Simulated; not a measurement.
# Band extrema and thermoelectric coefficients of Ga4Sb3As (ordered alloy, x = 0.75, cubic ordering, run in its primitive cell, cell built by hand)

How do electrons and holes move in Ga4Sb3As (ordered alloy, x = 0.75, cubic ordering, run in its primitive cell, cell built by hand)? Find the band edges, their curvature and the transport coefficients against doping.

Program: an electronic-structure code. Level of theory: DFT r2SCAN, scalar-relativistic, plane waves, PAW; PAW set soft_1. Results are calculated unless marked as measured.

The structure was built from a prototype and need not be the compound's stable phase.

## Step 1: The starting structure

It takes space group P-43m (No. 215, cubic). The conventional cell has a = 5.985 Å, b = 5.985 Å, c = 5.985 Å, α = 90.00°, β = 90.00°, γ = 90.00°. Nearest to Sb lie 4 Ga at 2.59 Å. Nearest to As lie 4 Ga at 2.59 Å. Ga has 3 Sb at 2.59 Å and 1 As at 2.59 Å nearest. Farther neighbours are not listed.

Structure file:

```cif
data_structure
_symmetry_space_group_name_H-M 'P 1'
_symmetry_Int_Tables_number 1
_cell_length_a 5.9852
_cell_length_b 5.9852
_cell_length_c 5.9852
_cell_angle_alpha 90.000
_cell_angle_beta 90.000
_cell_angle_gamma 90.000
_cell_volume 214.41
loop_
_atom_site_label
_atom_site_type_symbol
_atom_site_fract_x
_atom_site_fract_y
_atom_site_fract_z
_atom_site_occupancy
Sb1 Sb 0.00000 0.00000 0.50000 1
Sb2 Sb 0.00000 0.50000 0.00000 1
Sb3 Sb 0.50000 0.00000 0.00000 1
As4 As 0.50000 0.50000 0.50000 1
Ga5 Ga 0.25000 0.25000 0.75000 1
Ga6 Ga 0.25000 0.75000 0.25000 1
Ga7 Ga 0.75000 0.25000 0.25000 1
Ga8 Ga 0.75000 0.75000 0.75000 1
```

## Step 2: A first look on a coarse mesh

A coarse mesh with broad smearing shows cheaply whether there is a gap and how far the cell is from rest. The later settings follow from it.

The input, input.yaml:

```yaml
crystal:
  lattice:
    - [5.98525, 0.0, 0.0]
    - [0.0, 5.98525, 0.0]
    - [0.0, 0.0, 5.98525]
  atoms:
    - { symbol: Sb, position: [0.0, 0.0, 0.5] }
    - { symbol: Sb, position: [0.0, 0.5, 0.0] }
    - { symbol: Sb, position: [0.5, 0.0, 0.0] }
    - { symbol: As, position: [0.5, 0.5, 0.5] }
    - { symbol: Ga, position: [0.25, 0.25, 0.75] }
    - { symbol: Ga, position: [0.25, 0.75, 0.25] }
    - { symbol: Ga, position: [0.75, 0.25, 0.25] }
    - { symbol: Ga, position: [0.75, 0.75, 0.75] }
kpoints:
  mp_grid: { grid: [4, 4, 4] }
hamiltonian:
  xc: r2scan
  pseudopotentials: { kind: paw, paw: { folder: soft_1 } }
scf:
  occupations: { method: gaussian, width: 0.1 }
output:
  forces: true
  stress: true
  eigenvalues: true
```

The run is started by

```sh
dft run input.yaml --threads 4 --pin off --max-ram 9216MiB --backend cpu --events-out ev --progress --plain --runs-dir out
```

Numbers of over 12 decimals in the logs are rounded to 6 here.

Output:

```text
Engine: dft, x86_64-unknown-linux-gnu
Pseudopotentials: kind: paw
Pseudopotential: Sb, paw, valence charge 15, recommended cutoff 500 eV (meta_gga), soft_1/Sb.paw
Pseudopotential: As, paw, valence charge 15, recommended cutoff 500 eV (meta_gga), soft_1/As.paw
Pseudopotential: Ga, paw, valence charge 13, recommended cutoff 500 eV (meta_gga), soft_1/Ga.paw
Functional definition: r2SCAN
  parameter k0 = 0.174
  parameter k1 = 0.065
  parameter a1 = 4.9479
  exchange = r2scan_x(k0 = k0, k1 = k1, a1 = a1)
  correlation = r2scan_c
Crystal: 8 atoms, lattice volume = 214.411 Å³
Basis set: ecut = 500 eV, 5449 PW (Γ), exchange–correlation on 180×180×180 points (64 copies of the dense FFT grid, shifted against one another)
Bands: 68, of which v1, the nominal top of the filled ones, is band 56 counted from 1 (55 counted from 0)
Symmetry: 24 space group operations
Space group: P-43m (ITA 215), of the structure as read, at distance tolerance 6.0e-5 Å
k-points: 10 of 64 (time reversal used)
Non-local potential: Sb, projectors of the file, l = 0: 2, l = 1: 2, l = 2: 2, l = 3: 1
Non-local potential: As, projectors of the file, l = 0: 2, l = 1: 2, l = 2: 3, l = 3: 1
Non-local potential: Ga, projectors of the file, l = 0: 2, l = 1: 2, l = 2: 3, l = 3: 1
PAW form: soft (Blöchl's): semilocal exchange-correlation on the pseudo side does not see the compensation charge
PAW frozen core: Sb, regenerated for the run's functional (the file was generated under x = pbe(κ = 0.804, μ = 0.219515), c = pbe(β = 0.066725))
PAW frozen core: As, regenerated for the run's functional (the file was generated under x = pbe(κ = 0.804, μ = 0.219515), c = pbe(β = 0.066725))
PAW frozen core: Ga, regenerated for the run's functional (the file was generated under x = pbe(κ = 0.804, μ = 0.219515), c = pbe(β = 0.066725))
PAW one-centre angular grid: Sb, 590 points (default); XC on 160 Gauss nodes
PAW one-centre angular grid: As, 590 points (default); XC on 160 Gauss nodes
PAW one-centre angular grid: Ga, 590 points (default); XC on 160 Gauss nodes
Initial density: superposition of atomic densities (chi_scale 0.1, normalization cell, long waves kept (reshape's long-wave potential 0.01 eV rms))
Initial wavefunctions: pseudopotential atomic-orbital guess
Functional: x = r2scan, c = r2scan; τ floored in thin density (d = 2e-4 eV/Å³)
iter 1 solved again at ethr=1.79e-3 eV; its pass at ethr=3.10e-3 eV (dr2=2.01e0 eV) is discarded
SCF iter   1: F=—  HF=-39525.012300 eV  |F-HF|=—  |Δ(HF+E_count)|=         —  Δρ=3.95e-2  dr2=1.99e0  dr2_τ=2.16e-2  ethr=1.79e-3  ⟨swp⟩=1.1  Hψ=3364  notcnv=0
preconditioner: auto → Resta (q_TF=auto, 2.448 Å⁻¹)  ε∞=3.0  [insulator: Δε(μ)=0.109 eV  Ē_g=15.057 eV  σ=0.100 eV  W_gap=0.52  n_scr=56 (ndim 8)  ℏωp=21.5 eV  f_vac=0.004  D(μ)=0.43/eV (n_scr^D=0)  ε∞_Penn≈3.0]
SCF iter   2: F=—  HF=-39525.128970 eV  |F-HF|=—  |Δ(HF+E_count)|=   1.17e-1  Δρ=2.20e-2  dr2=6.68e-1  dr2_τ=4.11e-3  ethr=1.78e-3  ⟨swp⟩=2.2  Hψ=800  notcnv=0
SCF iter   3: F=—  HF=-39525.202607 eV  |F-HF|=—  |Δ(HF+E_count)|=   7.36e-2  Δρ=4.64e-3  dr2=4.78e-2  dr2_τ=5.84e-4  ethr=5.96e-4  ⟨swp⟩=2.1  Hψ=1161  notcnv=0
SCF iter   4: F=—  HF=-39525.164136 eV  |F-HF|=—  |Δ(HF+E_count)|=   3.85e-2  Δρ=1.94e-3  dr2=6.97e-3  dr2_τ=5.86e-5  ethr=4.27e-5  ⟨swp⟩=2.0  Hψ=1363  notcnv=0  defer=8
SCF iter   5: F=—  HF=-39525.166653 eV  |F-HF|=—  |Δ(HF+E_count)|=   2.52e-3  Δρ=4.08e-4  dr2=5.31e-4  dr2_τ=8.70e-6  ethr=6.23e-6  ⟨swp⟩=2.0  Hψ=1032  notcnv=0  defer=8
SCF iter   6: F=—  HF=-39525.166709 eV  |F-HF|=—  |Δ(HF+E_count)|=   5.58e-5  Δρ=1.07e-4  dr2=1.50e-5  dr2_τ=3.59e-7  ethr=4.74e-7  ⟨swp⟩=2.0  Hψ=1032  notcnv=0  defer=8
SCF iter   7: F=—  HF=-39525.166710 eV  |F-HF|=—  |Δ(HF+E_count)|=   8.98e-7  Δρ=3.53e-5  dr2=3.25e-6  dr2_τ=5.99e-8  ethr=1.34e-8  ⟨swp⟩=2.0  Hψ=1233  notcnv=0  defer=8
SCF iter   8: F=—  HF=-39525.166708 eV  |F-HF|=—  |Δ(HF+E_count)|=   1.67e-6  Δρ=1.39e-5  dr2=2.95e-7  dr2_τ=3.25e-9  ethr=2.91e-9  ⟨swp⟩=2.1  Hψ=1229  notcnv=0  defer=8
SCF iter   9: F=-39525.166708 eV  HF=-39525.166708 eV  |F-HF|=5.54e-9  |Δ(HF+E_count)|=   8.17e-8  Δρ=1.95e-6  dr2=8.30e-9  dr2_τ=1.65e-10  ethr=8.93e-11  ⟨swp⟩=8.3  Hψ=3189  notcnv=0
SCF 1 converged in 9 iterations: F = -39525.166708 eV  dr2 = 8.30e-9
  greatest PAW one-centre occupation: 0.999 electrons in one spin orbital (limit 2), on the As atom at site 3 (counted from 0), in its partial waves of l = 2
SCF converged after 9 iterations
Free energy (F): -39525.166708 eV
Harris-Foulkes:  -39525.166708 eV  (|F-HF|=5.54e-9)
Internal energy: -39525.165765 eV  (E = F + TS)
E sigma→0 (E₀):  -39525.166236 eV
Entropy (-TS):   -0.000944 eV (-0.118 meV/atom)
Fermi energy:    7.911255 eV
--- Per-component energies (eV) ---
  E_band       = -1155.797508
  E_kinetic    = 1031.401476
  E_local      = -13785.934604  (includes V_loc(G=0)·N_el)
  E_nonlocal   = 415.494339
  E_hartree    = 7334.442216
  E_xc         = -565.432813
  E_vxc        = -591.095571  (∫ρ·V_xc dr)
  E_paw        = -23755.652857  (= ΣΔE_a)
  E_vpaw       = -2927.611252  (= ΣTr[D̂ρ^β])
  E_aug_tail   = 0.000279  (compensation charges beyond the density's cutoff)
  E_vtau       = 33.057581  (kinetic-family band-sum trace: ∫τ·v_τ [+ j·A + Jᵃ·Aᵃ] dr)
  E_ewald      = -10196.932316
  E_core_change = -2.551485  (= ΣΔE_core)
  E_smearing   = -0.000944  (= −TS)
  E_closure    = -0.000000  (closes the sum)
  Σ components = -39525.166708   (vs F -39525.166708, Δ=0.00e0)
--- Forces (eV/Å), atoms counted from 1 ---
  atom   1  Sb    -0.00000000     0.00000000     0.00000000
  atom   2  Sb    -0.00000000    -0.00000000    -0.00000000
  atom   3  Sb    -0.00000000     0.00000000    -0.00000000
  atom   4  As    -0.00000000     0.00000000     0.00000000
  atom   5  Ga     0.56036395     0.56036395    -0.56036395
  atom   6  Ga     0.56036395    -0.56036395     0.56036395
  atom   7  Ga    -0.56036395     0.56036395     0.56036395
  atom   8  Ga    -0.56036395    -0.56036395    -0.56036395
  max |Σ_I F_I| component: 2.22e-16 eV/Å
--- Stress (GPa, compression-positive) ---
        1.406534      -0.000000       0.000000
        0.000000       1.406534      -0.000000
        0.000000      -0.000000       1.406534
  P = ⅓ Tr σ = 1.4065 GPa (14.065 kbar)
--- Band table (eV; the first three rows and the last of 10) ---
  k-point 0: bands = [... 52 lower, 5.0555, 7.7845, 7.7845, 7.7845, 8.3063, 9.1025, 9.1025, 9.1025, ... 8 higher]
  k-point 1: bands = [... 52 lower, 5.3027, 5.8537, 7.0805, 7.0805, 8.9841, 9.7698, 9.9870, 10.1763, ... 8 higher]
  k-point 2: bands = [... 52 lower, 6.0065, 6.0065, 6.0532, 6.0532, 9.3764, 9.4402, 10.9052, 11.0177, ... 8 higher]
  k-point 9: bands = [... 52 lower, 6.6041, 6.6535, 6.6535, 6.6535, 7.9982, 8.8918, 8.8918, 8.8918, ... 8 higher]
```

It took 15 s on 4 threads of Intel Xeon at 2.50GHz (Skylake/Cascade Lake), shared host; peak memory 1 GiB; 50 s of CPU time.

This step gave:

```yaml
free_energy: -39525.1667 eV
energy_at_zero_smearing: -39525.1662 eV
smearing_term_ts: 9.44e-4 eV
pressure: 1.407 GPa
energy_per_atom: -4940.6458 eV
volume_per_atom: 26.80 Å³/atom
vbm_k: 0, 0, 0
cbm_k: -0.5, -0.5, -0.5
gap_on_the_ground_state_mesh: 0.2137 eV
direct_gap_on_the_ground_state_mesh: 0.5219 eV
```

Force by atom:

```csv
atom,x (eV/Å),y (eV/Å),z (eV/Å),size
Sb1,0.000,0.000,0.000,0.000
Sb2,0.000,0.000,0.000,0.000
Sb3,0.000,0.000,0.000,0.000
As4,0.000,0.000,0.000,0.000
Ga5,0.560,0.560,-0.560,0.971
Ga6,0.560,-0.560,0.560,0.971
Ga7,-0.560,0.560,0.560,0.971
Ga8,-0.560,-0.560,-0.560,0.971
```

The cell starts compressed (1.4 GPa), and the mesh shows a gap of 0.21 eV.

## Step 3: Relaxation

Gaps and masses hang on the geometry, which is therefore relaxed at this level first.

input.yaml, the sections that differ from step 2:

```yaml
kpoints:
  mp_grid: { grid: [6, 6, 6] }
scf:
  occupations: { method: gaussian, width: 0.01 }
output:
  forces: true
  stress: true
  eigenvalues: true
  write_density: true
  write_potential: true
  elf: true
  volumetric_format: npy
relax:
  adjacent_minimum: "off"
  f_tol: 0.005
  max_steps: 80
  cell: { stress_tol: 0.05 }
# crystal, hamiltonian: as in step 2
```

Output:

```text
[...]
Crystal: 8 atoms, lattice volume = 214.411 Å³
Basis set: ecut = 500 eV, 5449 PW (Γ), exchange–correlation on 180×180×180 points (64 copies of the dense FFT grid, shifted against one another)
Bands: 68, of which v1, the nominal top of the filled ones, is band 56 counted from 1 (55 counted from 0)
Symmetry: 24 space group operations
[...]
k-points: 20 of 216 (time reversal used)
[...]
SCF iter   9: F=-39525.190352 eV  HF=-39525.190352 eV  |F-HF|=5.19e-9  |Δ(HF+E_count)|=   1.08e-7  Δρ=1.78e-6  dr2=7.43e-9  dr2_τ=1.52e-10  ethr=8.93e-11  ⟨swp⟩=11.6  Hψ=10525  notcnv=0
SCF 1 converged in 9 iterations: F = -39525.190352 eV  dr2 = 7.43e-9
[...]
relax step   1: F+E_penalty+E_count = -39525.19035158 eV  Δ(F+E_penalty+E_count) = +0.000e0 eV  max|allowed force component| = 5.608e-1 eV/Å  Δτ_max = 0.0000 Å  P = +1.428 GPa  Ω = 214.411 Å³  (9 SCF iters, dr2 threshold 1.00e-7 eV, accepted)
Crystal: 8 atoms, lattice volume = 221.618 Å³
Basis set: ecut = 500 eV, 5575 PW (Γ), exchange–correlation on 180×180×180 points (64 copies of the dense FFT grid, shifted against one another)
[...]
SCF iter   8: F=-39525.279790 eV  HF=-39525.279791 eV  |F-HF|=3.31e-7  |Δ(HF+E_count)|=   2.03e-7  Δρ=9.69e-6  dr2=3.60e-7  dr2_τ=2.71e-9  ethr=7.14e-10  ⟨swp⟩=10.1  Hψ=11362  notcnv=0
SCF 2 converged in 8 iterations: F = -39525.279790 eV  dr2 = 3.60e-7
relax step   2: F+E_penalty+E_count = -39525.27979038 eV  Δ(F+E_penalty+E_count) = -8.944e-2 eV  max|allowed force component| = 4.302e-1 eV/Å  Δτ_max = 0.1574 Å  P = -0.906 GPa  Ω = 221.618 Å³  energy of the carried Pulay correction = -1.544e-3 eV  (8 SCF iters, dr2 threshold 8.00e-7 eV, accepted)
Crystal: 8 atoms, lattice volume = 218.785 Å³
Basis set: ecut = 500 eV, 5497 PW (Γ), exchange–correlation on 180×180×180 points (64 copies of the dense FFT grid, shifted against one another)
[...]
SCF iter   7: F=-39525.387032 eV  HF=-39525.387032 eV  |F-HF|=8.52e-8  |Δ(HF+E_count)|=   4.19e-7  Δρ=1.54e-5  dr2=6.66e-7  dr2_τ=9.68e-9  ethr=7.14e-10  ⟨swp⟩=11.8  Hψ=12665  notcnv=0
SCF 3 converged in 7 iterations: F = -39525.387032 eV  dr2 = 6.66e-7
relax step   3: F+E_penalty+E_count = -39525.38703211 eV  Δ(F+E_penalty+E_count) = -1.072e-1 eV  max|allowed force component| = 2.254e-2 eV/Å  Δτ_max = 0.0688 Å  P = -0.178 GPa  Ω = 218.785 Å³  energy of the carried Pulay correction = -9.435e-4 eV  (7 SCF iters, dr2 threshold 8.00e-7 eV, accepted)
[...]
relax step   4: F+E_penalty+E_count = -39525.38782667 eV  Δ(F+E_penalty+E_count) = -7.946e-4 eV  max|allowed force component| = 3.519e-3 eV/Å  Δτ_max = 0.0032 Å  P = -0.041 GPa  Ω = 218.230 Å³  energy of the carried Pulay correction = -8.248e-4 eV  (6 SCF iters, dr2 threshold 7.93e-8 eV, accepted)
[...]
SCF iter   1: F=—  HF=-39525.388623 eV  |F-HF|=—  |Δ(HF+E_count)|=         —  Δρ=5.27e-5  dr2=3.47e-7  dr2_τ=2.29e-7  ethr=4.82e-7  ⟨swp⟩=4.5  Hψ=9113  notcnv=0
eigensolver tolerance schedule: the retry pair's looser diagonalisation over-reported the residual by 1554.02 of it (diagonalisation noise at 0.32 of the residual, at the tolerance the schedule requests for it); recorded, not acted on — ethr = c·dr2/N_el stays at c = 1.0e-1
[...]
SCF iter   2: F=—  HF=-39525.388659 eV  |F-HF|=—  |Δ(HF+E_count)|=   3.60e-5  Δρ=2.99e-5  dr2=2.97e-7  dr2_τ=2.74e-7  ethr=3.10e-10  ⟨swp⟩=3.2  Hψ=2883  notcnv=0
[...]
SCF iter   6: F=-39525.388670 eV  HF=-39525.388670 eV  |F-HF|=2.33e-10  |Δ(HF+E_count)|=  4.37e-11  Δρ=1.60e-7  dr2=1.97e-11  dr2_τ=8.66e-12  ethr=1.00e-12  ⟨swp⟩=7.2  Hψ=6809  notcnv=0
SCF 5 converged in 6 iterations: F = -39525.388670 eV  dr2 = 1.97e-11
relax step   5: F+E_penalty+E_count = -39525.38867045 eV  Δ(F+E_penalty+E_count) = -8.438e-4 eV  max|allowed force component| = 3.502e-3 eV/Å  Δτ_max = 0.0000 Å  P = -0.039 GPa  Ω = 218.230 Å³  stress off target by 3.85e-2 GPa  SCF on the basis re-selected at this cell (its energy is not comparable with the rows above)  (6 SCF iters)
basis re-selected at this cell: Δ(F+E_penalty+E_count) = -8.438e-4 eV, ΔP = +0.003 GPa vs the last step (what re-selecting the basis moved, of the pressure what is left beyond the Pulay correction that the steps carried, after the strain that the cell walked since its last selection, with what the two solves' SCF thresholds leave and, on support functions, any second-order correction that the steps lacked; it is no m [...]
SCF converged after 6 iterations
Free energy (F): -39525.388670 eV
[...]
Internal energy: -39525.388670 eV  (E = F + TS)
E sigma→0 (E₀):  -39525.388670 eV
Fermi energy:    7.656443 eV
[...]
--- Forces (eV/Å), atoms counted from 1 ---
  atom   1  Sb     0.00000000     0.00000000    -0.00000000
  atom   2  Sb     0.00000000     0.00000000     0.00000000
  atom   3  Sb     0.00000000    -0.00000000    -0.00000000
  atom   4  As     0.00000000     0.00000000     0.00000000
  atom   5  Ga     0.00350188     0.00350188    -0.00350188
  atom   6  Ga     0.00350188    -0.00350188     0.00350188
  atom   7  Ga    -0.00350188     0.00350188     0.00350188
  atom   8  Ga    -0.00350188    -0.00350188    -0.00350188
  max |Σ_I F_I| component: 1.30e-16 eV/Å
--- Stress (GPa, compression-positive) ---
       -0.038512       0.000000      -0.000000
        0.000000      -0.038512       0.000000
       -0.000000       0.000000      -0.038512
  P = ⅓ Tr σ = -0.0385 GPa (-0.385 kbar)
--- Band table (eV; the first three rows and the last of 20) ---
  k-point 0: bands = [... 52 lower, 4.9746, 7.5923, 7.5923, 7.5923, 7.8866, 8.8622, 8.8622, 8.8622, ... 8 higher]
  k-point 1: bands = [... 52 lower, 5.0036, 6.3420, 7.2404, 7.2404, 8.7123, 9.0587, 9.3649, 9.3649, ... 8 higher]
  k-point 2: bands = [... 52 lower, 5.2928, 5.2928, 6.5624, 6.5624, 8.8616, 9.6184, 10.0270, 10.3564, ... 8 higher]
  k-point 19: bands = [... 52 lower, 6.5242, 6.5242, 6.7180, 6.7180, 7.7197, 8.5941, 8.5941, 8.5941, ... 8 higher]
--- Relaxed structure (4 steps of the walk, 4 accepted, 1 SCFs on fresh bases) ---
  F+E_penalty+E_count = -39525.38867045 eV   max|allowed force component| = 3.502e-3 eV/Å   (the final SCF, on the basis selected at the relaxed cell)
  cell:  # Å, volume = 218.2298 Å³
    - [6.020576, 0, 0]
    - [0, 6.020576, 0]
    - [0, 0, 6.020576]
  atoms:
    - { symbol: Sb, position: [0, 7.336399980896857e-19, 0.500000] }
    - { symbol: Sb, position: [0, 0.500000, 2.898330856650619e-19] }
    - { symbol: Sb, position: [0.500000, 7.336399980896862e-19, 2.8983308566506046e-19] }
    - { symbol: As, position: [0.500000, 0.500000, 0.500000] }
    - { symbol: Ga, position: [0.258856, 0.258856, 0.741144] }
    - { symbol: Ga, position: [0.258856, 0.741144, 0.258856] }
    - { symbol: Ga, position: [0.741144, 0.258856, 0.258856] }
    - { symbol: Ga, position: [0.741144, 0.741144, 0.741144] }
```

It took 2.3 min on 4 threads; peak memory 1.2 GiB.

Step by step:

```csv
step,energy less that of the first step (eV),largest force component (eV/Å),pressure (GPa),volume (Å³)
1,0.0000,0.5608,1.43,214.41
2,-0.0894,0.4302,-0.91,221.62
3,-0.1967,0.0225,-0.18,218.78
4,-0.1975,0.0035,-0.04,218.23
5*,-0.1983,0.0035,-0.04,218.23
```

Relaxation steps marked * repeat the geometry before them on a plane-wave basis chosen anew for their cell, so energy and pressure can jump there.

The run keeps the 24 symmetry operations that it works with, so distortions that break them were not tested.

```csv
"conventional cell, symmetrised",before,after,change
a (Å),5.985,6.021,+0.6 %
b (Å),5.985,6.021,+0.6 %
c (Å),5.985,6.021,+0.6 %
volume (Å³/atom),26.80,27.28,+1.8 %
```

The atoms that moved most (Å, as changes of fractional coordinates times the final cell):

```csv
atom,dx,dy,dz,length
Ga8,-0.053,-0.053,-0.053,0.092
Ga7,-0.053,0.053,0.053,0.092
Ga6,0.053,-0.053,0.053,0.092
Ga5,0.053,0.053,-0.053,0.092
```

This step gave:

| Quantity | Value |
| --- | --- |
| free energy | -39525.3887 eV |
| pressure | -0.03851 GPa |
| energy per atom | -4940.6736 eV |
| volume per atom | 27.28 Å³/atom |
| gap on the ground-state mesh | 0.1275 eV |
| direct gap on the ground-state mesh | 0.2943 eV |

Electrostatic potential energy in the ac plane at fractional y = 0.500, with atoms of Sb and As within 0.2 Å of it. With pseudopotentials it is smooth inside the atoms' cores, unlike the true potential.

Ten even steps from '0' (-31 eV) to '9' (11 eV), each cell a mean:
```
00279999999998500
01589999999999730
56899999999999875
88999999999999998
99999999999999999
99999987668999999
99999965665899999
99999857996699999
99999858996699999
99999856875799999
99999985556899999
99999998889999999
99999999999999999
77899999999999987
23689999999999852
00379999999998610
00279999999998500
```
Columns run along a (6.0 Å; values clipped at the 3rd and 97th percentile), rows up along c (6.0 Å). Atoms in or near the plane, at fractional coordinates: Sb at (0.00, 0.00), As at (0.50, 0.50).

Valence density in the ac plane at fractional y = 0.500, with atoms of Sb and As within 0.2 Å of it. It is the smooth field of the valence electrons, not physical close to the nuclei.

Values in e/Å³, 9 rows by 16 columns, each cell a mean:
```
 7  3  1  0  0  0  0  0  0  0  0  0  0  0  2  5
 1  0  0  0  0  0  0  0  0  0  0  0  0  0  0  0
 0  0  0  0  0  0  0  0  0  0  0  0  0  0  0  0
 0  0  0  0  0  0  1  4  6  2  0  0  0  0  0  0
 0  0  0  0  0  0  2 16 25  7  1  0  0  0  0  0
 0  0  0  0  0  0  1  1  2  1  0  0  0  0  0  0
 0  0  0  0  0  0  0  0  0  0  0  0  0  0  0  0
 1  1  0  0  0  0  0  0  0  0  0  0  0  0  0  1
11  5  1  0  0  0  0  0  0  0  0  0  0  0  2  8
```
Columns run along a (6.0 Å), rows up along c (6.0 Å). Atoms in or near the plane, at fractional coordinates: Sb at (0.00, 0.00), As at (0.50, 0.50).

ELF in the ac plane at fractional y = 0.500, with atoms of Sb and As within 0.2 Å of it. It is the smooth field of the valence electrons, not physical close to the nuclei.

Values, 9 rows by 16 columns, each cell a mean:
```
0.11 0.21 0.41 0.55 0.43 0.18 0.05 0.02 0.02 0.03 0.09 0.29 0.52 0.50 0.31 0.14
0.44 0.51 0.58 0.51 0.33 0.20 0.16 0.15 0.15 0.15 0.17 0.25 0.42 0.56 0.55 0.47
0.31 0.31 0.29 0.26 0.30 0.43 0.55 0.58 0.58 0.58 0.50 0.36 0.26 0.27 0.30 0.31
0.04 0.04 0.08 0.20 0.46 0.65 0.64 0.46 0.40 0.55 0.67 0.59 0.32 0.12 0.06 0.04
0.01 0.02 0.05 0.21 0.51 0.65 0.52 0.18 0.11 0.33 0.62 0.62 0.36 0.11 0.03 0.01
0.07 0.08 0.11 0.20 0.42 0.63 0.67 0.58 0.55 0.63 0.67 0.54 0.30 0.14 0.09 0.08
0.42 0.43 0.40 0.32 0.28 0.34 0.43 0.47 0.48 0.46 0.39 0.30 0.29 0.36 0.42 0.43
0.35 0.44 0.56 0.56 0.37 0.18 0.10 0.08 0.08 0.09 0.13 0.26 0.48 0.59 0.50 0.38
0.06 0.14 0.36 0.52 0.43 0.17 0.05 0.02 0.01 0.02 0.09 0.29 0.52 0.46 0.26 0.08
```
Columns run along a (6.0 Å), rows up along c (6.0 Å). Atoms in or near the plane, at fractional coordinates: Sb at (0.00, 0.00), As at (0.50, 0.50).

(Part 1 of 2 ends here.)

[Launcher and loader lines and one remark on files are left out of these logs.]

[Logs are printed without paths, hosts, clocks, repeated set-up lines and the standing remarks that a program may print on its own settings, such as how far it seeks lower states.]

[Hosts, paths, dates, database ids (printed as entryN), source tags and the programs' standing remarks are cut or masked in the printed files.]
